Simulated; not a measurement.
# 2H-MoSSe monolayer in a perpendicular field, part 2 of 2

Aim: how the 2H-MoSSe monolayer screens a field along its normal, and what the field does to its bands. A positive field points along +c.

Plane-wave DFT, PBE-D3(BJ), built-in PAW (set soft_1); PAW set soft_1.

So far. Step 2 (Relaxing the slab): The lattice constant a goes from 3.250 to 3.217 Å.

### Step 3. Single point, field 0

A sawtooth potential applies the field, turning back in the middle of the vacuum. With the dipole correction the typed value is the field outside the slab. The induced dipole is small, so the SCF threshold is tight.

The cell differs from the one that the last finished run ended in (c 37.793 → 21.243 Å).

Contents of input.yaml:

```yaml
crystal:
  lattice:
    - [3.2171122345, 0.0, 0.0]
    - [-1.6085561172, 2.7861009219, 0.0]
    - [0.0, 0.0, 21.2428639474]
  atoms:
    - { symbol: Se, position: [0.3333333333, 0.6666666667, 0.4236716868] }
    - { symbol: Mo, position: [0.0, 0.0, 0.5041324945] }
    - { symbol: S, position: [0.3333333333, 0.6666666667, 0.5763283132] }
kpoints:
  mp_grid: { grid: [18, 18, 1] }
  band_path:
    path: [[0, 0, 0], [0.5, 0, 0], [0.33333333, 0.33333333, 0], [0, 0, 0]]
    npoints: 16
hamiltonian:
  xc: pbe
  dispersion: d3bj
  pseudopotentials: { kind: paw, paw: { folder: soft_1 } }
scf:
  occupations: { method: fermi_dirac, width: 0.02585 }
  convergence: { dr2_threshold: 1.0e-10 }
efield:
  axis: 3
  dipole_correction: true
  ramp_position: 0.97
  ramp_width: 0.06
  amplitude: 0
output:
  dos: { projected: true, e_range: [-6, 5] }
  write_potential: true
  write_density: true
  volumetric_format: npy
  elf: true
```

On the command line:

```bash
$ dft run input.yaml --threads 2 --pin off --max-ram 3072MiB --backend cpu --events-out ev --progress --plain --runs-dir out
```

Numbers of over 12 decimals in the logs are rounded to 6 here.

What it wrote:

```text
[...]
Crystal: 3 atoms, lattice volume = 190.404 Å³
Basis set: ecut = 420 eV, 3803 PW (Γ)
Bands: 22, of which v1, the nominal top of the filled ones, is band 18 counted from 1 (17 counted from 0)
Symmetry: 6 space group operations
[...]
k-points: 37 of 324 (time reversal used)
[...]
SCF iter   1: F=—  HF=-11331.775217 eV  |F-HF|=—  |Δ(HF+E_count)|=         —  Δρ=4.33e-2  dr2=5.52e0  ethr=3.10e-3  p=0.000 e·Å  D=7.89e-7 V/Å  ΔV_dip=-0.00 eV  dr2_dipole=4.93e-2  V_vac-E_F(+/−)=5.16/5.16 eV  ⟨swp⟩=11.0  Hψ=5340  notcnv=0
efield: sawtooth ramp at fractional position 0.9700 (set: `efield.ramp_position`, or a place that a band, a saddle search or an elastic batch's reference lends), width 0.0600; the density the first Hamiltonian is built on has a dipole p = 0.000 e·Å; the dipole correction subtracts the counter field D = 7.89e-7 V/Å, which shifts the + side's vacuum level by -0.00 eV against the − side's; the planar-averaged density in the ramp window peaks in size at 1.0e-5 e/Å³
[...]
SCF iter   2: F=—  HF=-11333.437168 eV  |F-HF|=—  |Δ(HF+E_count)|=    1.66e0  Δρ=6.42e-2  dr2=2.61e1  ethr=3.10e-3  p=-0.161 e·Å  D=-1.53e-1 V/Å  ΔV_dip=3.25 eV  dr2_dipole=1.07e0  V_vac-E_F(+/−)=8.44/5.19 eV  ⟨swp⟩=4.6  Hψ=2561  notcnv=0  recentre
[...]
SCF iter  14: F=-11330.530588 eV  HF=-11330.530588 eV  |F-HF|=5.64e-11  |Δ(HF+E_count)|=  5.31e-10  Δρ=8.91e-8  dr2=8.34e-11  ethr=1.00e-12  p=-0.038 e·Å  D=-3.61e-2 V/Å  ΔV_dip=0.77 eV  dr2_dipole=1.65e-11  V_vac-E_F(+/−)=5.17/4.40 eV  ⟨swp⟩=3.8  Hψ=2185  notcnv=0
SCF 1 converged in 14 iterations: F = -11330.530588 eV  dr2 = 8.34e-11
[...]
NSCF: frozen V_eff on 49 k-points
efield: sawtooth ramp at fractional position 0.9700 (kept from the solve that this one continues, or follows in the run), width 0.0600; the density the first Hamiltonian is built on has a dipole p = -0.038 e·Å; the dipole correction subtracts the counter field D = -3.61e-2 V/Å, which shifts the + side's vacuum level by +0.77 eV against the − side's; the planar-averaged density in the ramp window peaks in size at 1.0e-5 e/Å³
[...]
SCF converged after 14 iterations
Free energy (F): -11330.530588 eV
[...]
Internal energy: -11330.530588 eV  (E = F + TS)
E sigma→0 (E₀):  -11330.530588 eV
Fermi energy:    0.189122 eV
Dipole field:    D = -0.036086 V/Å  (p = -0.037971 e·Å, saw-weighted, corrected)
Work function:   Φ+ = 5.1696 eV   Φ− = 4.4030 eV
Levels:          The Fermi level and band energies are counted from a zero that moves with the ramp; work functions are not
[...]
--- Band table (eV; the first three rows and the last of 37) ---
  k-point 0: bands = [... 14 lower, -2.6365, -1.7825, -1.7825, -0.7297, 2.2445, 2.2445, 2.5788, 2.5788]
  k-point 1: bands = [... 14 lower, -2.7175, -1.8475, -1.7474, -0.7382, 2.1565, 2.2996, 2.3688, 2.5349]
  k-point 2: bands = [... 14 lower, -2.9304, -2.0069, -1.7152, -0.7893, 1.8889, 2.0367, 2.2778, 2.5828]
  k-point 36: bands = [... 14 lower, -4.1039, -3.5829, -2.7979, -0.6423, 1.0295, 2.1688, 2.7447, 4.1025]
```

Run time: 8.8 s. Hardware: 2 threads of Intel Xeon Platinum 8559C (Emerald Rapids), shared host; peak memory 0.52 GiB; 17 s of CPU time.

Numbers from this step:

* gap on the k-mesh: 1.672 eV
* dipole along the normal: -0.03797 e·Å
* gap along the path: 1.672 eV
* smallest direct gap along the path: 1.672 eV
* step between the vacuum levels: 0.7666 eV
* ionisation energy, upper face: 6.001 eV
* electron affinity, upper face: 4.329 eV
* ionisation energy, lower face: 5.234 eV
* gap, the smaller of path and mesh: 1.672 eV

Running mean over a fixed 2.5 Å (it still follows the layers) of the planar mean; the ramp of the sawtooth is left out. Electron's electrostatic potential energy less the Fermi level against z:

z (Å), electron's electrostatic potential energy less the Fermi level (eV) and a bar from the least value:
```
     2.95        4.4 #############################
     3.39        4.4 #############################
     3.84        4.4 #############################
     4.13        4.4 #############################
     4.57        4.4 #############################
     5.02        4.4 #############################
     5.46        4.4 #############################
     5.90        4.4 #############################
     6.20        4.3 ############################
     6.64        4.1 ############################
     7.08        3.4 ###########################
     7.52        1.9 ########################
     7.97        0.4 #####################
     8.41       -1.3 ##################
     8.70       -2.5 ################
     9.15       -5.1 ############
     9.59       -8.2 ######
    10.03      -10.1 ###
    10.47      -10.7 #
    10.77      -11.1 #
    11.21      -11.5 
    11.65      -10.4 ##
    12.10       -7.0 ########
    12.54       -3.7 ##############
    12.83       -2.2 #################
    13.28        0.2 #####################
    13.72        2.6 #########################
    14.16        4.4 #############################
    14.60        5.0 ##############################
    15.05        5.1 ##############################
    15.34        5.1 ##############################
    15.78        5.2 ##############################
    16.23        5.2 ##############################
    16.67        5.2 ##############################
    17.11        5.2 ##############################
    17.41        5.2 ##############################
    17.85        5.2 ##############################
    18.29        5.2 ##############################
```

The density of states has structure finer than the step of the table below, so its rows give means over 0.25 eV, whole bins alone (the curve runs from -6 to 2.02 eV). Peaks (eV: height): -5.640: 6.67, -4.650: 7.69, -2.750: 7.26, 1.110: 5.69, 1.330: 6.89, 1.550: 6.71, 1.750: 7.40.

Density of states against energy, zero at the Fermi level of the run, which the smearing sets inside the gap; means over each step:

energy (eV), density of states (states/eV a cell) and a bar:
```
    -5.75       4.68 ##############################
    -5.50       1.57 ##########
    -5.25       0.79 #####
    -5.00       0.72 #####
    -4.75       3.57 #######################
    -4.50       4.03 ##########################
    -4.25       1.17 ########
    -4.00       3.69 ########################
    -3.75       3.59 #######################
    -3.50       1.83 ############
    -3.25       1.91 ############
    -3.00       1.77 ###########
    -2.75       3.07 ####################
    -2.50       3.91 #########################
    -2.25       2.78 ##################
    -2.00       2.89 ##################
    -1.75       1.22 ########
    -1.50       2.94 ###################
    -1.25       2.79 ##################
    -1.00       1.92 ############
    -0.75       0.05 
    -0.50       0.00 
    -0.25       0.00 
     0.00       0.00 
     0.25       0.00 
     0.50       0.00 
     0.75       0.03 
     1.00       3.14 ####################
     1.25       3.95 #########################
     1.50       3.26 #####################
     1.75       4.61 #############################
```

Projected DOS per atom over height of the atomic layer and energy from the Fermi level. Layers: Se Mo S from below.

Ten even steps from '0' (0.00 states/eV) to '9' (2.54 states/eV), each cell a mean:
```
293
291
391
000
000
000
000
000
151
162
221
432
644
222
132
243
345
222
445
100
112
455
```
Columns: height of the atomic layer (Å) from 9 to 12.2 (not evenly spaced); rows upwards: energy from the Fermi level (eV) from -5.96 to 1.96.

Electronic bands along the path, in eV, zero at the Fermi level of the run, which the smearing sets inside the gap:

| point | band 15 | band 16 | band 17 | band 18 | band 19 | band 20 | band 21 | band 22 |
| --- | --- | --- | --- | --- | --- | --- | --- | --- |
| Γ | -2.83 | -1.97 | -1.97 | -0.92 | 2.06 | 2.06 | 2.39 | 2.39 |
| halfway | -3.19 | -2.28 | -2.21 | -1.52 | 1.09 | 1.56 | 2.05 | 2.99 |
| M | -3.79 | -2.77 | -1.51 | -1.47 | 1.35 | 1.75 | 2.90 | 3.41 |
| halfway | -3.91 | -3.12 | -2.76 | -1.06 | 1.23 | 2.04 | 2.51 | 3.40 |
| K | -4.29 | -3.77 | -2.99 | -0.83 | 0.84 | 1.98 | 2.56 | 3.91 |
| halfway | -3.89 | -2.59 | -2.00 | -1.43 | 0.88 | 1.54 | 1.83 | 3.26 |
| Γ | -2.83 | -1.97 | -1.97 | -0.92 | 2.06 | 2.06 | 2.39 | 2.39 |

Electrostatic potential energy in the ca plane at fractional y = 0.667, with atoms of Se and S within 0.2 Å of it. With pseudopotentials it is smooth inside the atoms' cores, unlike the true potential.

Ten even steps from '0' (-29 eV) to '9' (5 eV), each cell a mean:
```
99999999999999999998887533578999999999999999
99999999999999999998887533578999999999999999
99999999999999999986667766777789999999999999
99999999999999999743335777741137999999999999
99999999999999999638953788610004899999999999
99999999999999999648963788600004899999999999
99999999999999999744435787730026999999999999
99999999999999999875567766776678999999999999
```
Columns run along c (16.0 Å, from fractional 0.09 to 0.84 of the cell; values clipped at the 3rd and 97th percentile), rows up along a (3.2 Å). Atoms in or near the plane, at fractional coordinates: Se at (0.42, 0.33), S at (0.58, 0.33).

Valence density in the ca plane at fractional y = 0.667, with atoms of Se and S within 0.2 Å of it. It is the smooth field of the valence electrons, not physical close to the nuclei.

Ten steps, logarithmic in the rise over the least value, from '0' (0 e/Å³) to '9' (33 e/Å³), each cell a mean:
```
00000000000000011112221110000000000000000000
00000000000000001112221100000000000000000000
00000000000001111111111111000000000000000000
00000000000002344211112222210000000000000000
00000000000012698321112223210000000000000000
00000000000013798321112212210000000000000000
00000000000012454211112332210000000000000000
00000000000001122111111221100000000000000000
```
Columns run along c (16.0 Å, from fractional 0.16 to 0.92 of the cell), rows up along a (3.2 Å). Atoms in or near the plane, at fractional coordinates: Se at (0.42, 0.33), S at (0.58, 0.33).

ELF in the ca plane at fractional y = 0.667, with atoms of Se and S within 0.2 Å of it. It is the smooth field of the valence electrons, not physical close to the nuclei.

Ten even steps from '0' (0.00) to '9' (0.93), each cell a mean:
```
00000000000012333212321332100000000000000000
00000000000001233212321222100000000000000000
00000000001356777532224677643100000000000000
00000000024789877752247878987420000000000000
00000000136899623663257415998631000000000000
00000000136899623663257305999631000000000000
00000000025799866762247768997520000000000000
00000000001467777632225788763100000000000000
```
Columns run along c (16.0 Å, from fractional 0.16 to 0.92 of the cell), rows up along a (3.2 Å). Atoms in or near the plane, at fractional coordinates: Se at (0.42, 0.33), S at (0.58, 0.33).

The gap is 1.67 eV, with the valence edge 6.00 eV and the conduction edge 4.33 eV under the upper vacuum level.

### Step 4. Single point, field 0.1 V/Å

Edit input.yaml of step 3 so:

```diff
@@ -24,7 +24,6 @@
   dipole_correction: true
-  ramp_position: 0.97
-  ramp_width: 0.06
-  amplitude: 0
+  ramp_position: 0.9294
+  ramp_width: 0.1412
+  amplitude: 0.1
 output:
-  dos: { projected: true, e_range: [-6, 5] }
   write_potential: true
@@ -32,2 +31 @@
   volumetric_format: npy
-  elf: true
```

What it wrote:

```text
[...]
Crystal: 3 atoms, lattice volume = 190.404 Å³
Basis set: ecut = 420 eV, 3803 PW (Γ)
Bands: 22, of which v1, the nominal top of the filled ones, is band 18 counted from 1 (17 counted from 0)
Symmetry: 6 space group operations
[...]
k-points: 37 of 324 (time reversal used)
[...]
--- Band table (eV; the first three rows and the last of 37) ---
  k-point 0: bands = [... 14 lower, -2.6495, -1.7893, -1.7893, -0.7279, 2.2423, 2.2423, 2.5688, 2.5688]
  k-point 1: bands = [... 14 lower, -2.7285, -1.8545, -1.7563, -0.7362, 2.1537, 2.2985, 2.3586, 2.5238]
  k-point 2: bands = [... 14 lower, -2.9338, -2.0146, -1.7272, -0.7872, 1.8752, 2.0376, 2.2743, 2.5741]
  k-point 36: bands = [... 14 lower, -4.1099, -3.5867, -2.8025, -0.6491, 1.0231, 2.1627, 2.7373, 4.0955]
[key lines of the parts left out:]
SCF converged after 14 iterations
Free energy (F): -11330.528118 eV
Fermi energy:    0.182036 eV
Dipole field:    D = -0.010860 V/Å  (p = -0.011428 e·Å, saw-weighted, corrected)
```

It took 8.8 s on 2 threads; peak memory 0.49 GiB.

The dipole is -0.0114 e·Å, 0.0265 e·Å from its value without field, and the gap 1.672 eV.

### Step 5. Atoms held, field -0.1 V/Å

Edit input.yaml of step 4 so:

```diff
@@ -26,3 +26,3 @@
   ramp_width: 0.1412
-  amplitude: 0.1
+  amplitude: -0.1
 output:
```

What it wrote:

```text
[...]
Crystal: 3 atoms, lattice volume = 190.404 Å³
Basis set: ecut = 420 eV, 3803 PW (Γ)
Bands: 22, of which v1, the nominal top of the filled ones, is band 18 counted from 1 (17 counted from 0)
Symmetry: 6 space group operations
[...]
k-points: 37 of 324 (time reversal used)
[...]
--- Band table (eV; the first three rows and the last of 37) ---
  k-point 0: bands = [... 14 lower, -2.6245, -1.7765, -1.7765, -0.7322, 2.2457, 2.2457, 2.5881, 2.5881]
  k-point 1: bands = [... 14 lower, -2.7074, -1.8413, -1.7394, -0.7409, 2.1580, 2.2997, 2.3781, 2.5452]
  k-point 2: bands = [... 14 lower, -2.9280, -2.0001, -1.7042, -0.7922, 1.9011, 2.0350, 2.2803, 2.5907]
  k-point 36: bands = [... 14 lower, -4.0989, -3.5798, -2.7940, -0.6363, 1.0349, 2.1739, 2.7512, 4.1086]
[key lines of the parts left out:]
SCF converged after 14 iterations
Free energy (F): -11330.535713 eV
Fermi energy:    0.195313 eV
Dipole field:    D = -0.061306 V/Å  (p = -0.064509 e·Å, saw-weighted, corrected)
```

Elapsed: 8.8 s, on 2 threads; peak memory 0.49 GiB.

The dipole is -0.0645 e·Å, -0.0265 e·Å from its value without field, and the gap 1.671 eV.

### Step 6. Response, atoms held

This step: plane-wave DFT, PBE-D3(BJ), built-in PAW (set soft_1); response to a field along the normal, atoms held; PAW set soft_1.

The dipoles give the slope, and the difference of two potentials shows where the field is screened.

This step gave:

| Property | Result |
| --- | --- |
| equivalent conductor thickness p/(ε₀AE) | 5.358 Å |
| distance between the outer atoms | 3.243 Å |

Table of dipole of the cell by applied field:

| applied field (V/Å) | dipole of the cell (e·Å) |
| --- | --- |
| -0.1000 | -0.0645 |
| 0.0000 | -0.0380 |
| 0.1000 | -0.0114 |

Local field over the applied field, running mean. From the potentials at -0.1 and 0.1 V/Å; running mean over 2.5 Å. Local field over applied field against z:

| z (Å) | local field over applied field |
| --- | --- |
| 4.5 | 0.998 |
| 5.0 | 0.995 |
| 5.5 | 0.985 |
| 6.0 | 0.960 |
| 6.5 | 0.899 |
| 7.0 | 0.782 |
| 7.5 | 0.620 |
| 8.0 | 0.444 |
| 8.5 | 0.271 |
| 9.0 | 0.137 |
| 9.5 | 0.0685 |
| 10.0 | 0.0434 |
| 10.5 | 0.0343 |
| 11.0 | 0.0443 |
| 11.5 | 0.0695 |
| 12.0 | 0.127 |
| 12.5 | 0.246 |
| 13.0 | 0.411 |
| 13.5 | 0.587 |
| 14.0 | 0.753 |
| 14.5 | 0.883 |
| 15.0 | 0.953 |
| 15.5 | 0.983 |
| 16.0 | 0.994 |
| 16.5 | 0.998 |
| 17.0 | 0.999 |

Electrons, planar mean, per unit field. Table of induced electron density by z:

z (Å), induced electron density (e/Å³ per V/Å) and a bar from the least value:
```
      4.5    0.00001 ###############
      5.0    0.00002 ###############
      5.5    0.00007 ###############
      6.0    0.00019 ###############
      6.5    0.00051 #################
      7.0    0.00128 ####################
      7.5    0.00270 ##########################
      8.0    0.00354 ##############################
      8.5    0.00149 #####################
      9.0    0.00085 ##################
      9.5    0.00049 #################
     10.0   -0.00071 ###########
     10.5   -0.00008 ##############
     11.0    0.00029 ################
     11.5    0.00022 ###############
     12.0   -0.00095 ##########
     12.5   -0.00107 ##########
     13.0   -0.00330 
     13.5   -0.00308 #
     14.0   -0.00151 ########
     14.5   -0.00060 ############
     15.0   -0.00022 ##############
     15.5   -0.00007 ##############
     16.0   -0.00002 ##############
     16.5   -0.00001 ##############
     17.0    0.00000 ##############
```

The smaller of the gaps on the path and on the k-mesh, counted as 0 under 0.03 eV. The gap stays at 1.67 eV for applied field from -0.1 to 0.1 V/Å.

By hand: between -0.1 and 0.1 V/Å the dipole changes by 0.05308 e·Å, a slope of 0.2654 e·Å²/V. A perfect conductor of thickness t has p = ε₀AEt, so t = 180.95 × 0.2654 / 8.963 = 5.36 Å (e/ε₀ = 180.95 V·Å, A in Å²).

The induced dipole is that of a conductor 5.36 Å thick.

### Step 7. What came out

- gap without field: 1.67 eV
- ionisation energy, upper face: 6.00 eV
- electron affinity, upper face: 4.33 eV
- step between the vacuum levels: 0.767 eV
- equivalent conductor thickness, atoms held: 5.36 Å

The induced dipole equals that of a perfect conductor 5.36 Å thick, while the outer atoms lie 3.24 Å apart; an out-of-plane ε follows only once a thickness t is chosen, by 1 − 1/ε = 5.36 Å / t. The two faces differ: the vacuum level above lies 0.77 eV higher than the one below. The gap stays within 0.01 eV of 1.67 eV over the fields run, up to 0.1 V/Å in size. Semilocal functionals give gaps that are too small, and excitons are not included. Spin-orbit coupling is left out, which matters for the bands of elements this heavy.

[Logs are printed without paths, hosts, clocks, repeated set-up lines and the standing remarks that a program may print on its own settings, such as how far it seeks lower states.]

[Hosts, paths, dates, database ids (printed as entryN), source tags and the programs' standing remarks are cut or masked in the printed files.]

[Maps of the electrostatic potential energy from the program leave out the sawtooth potential of an applied field or a dipole correction, so their vacuum need not be flat; planar profiles and work functions include it.]
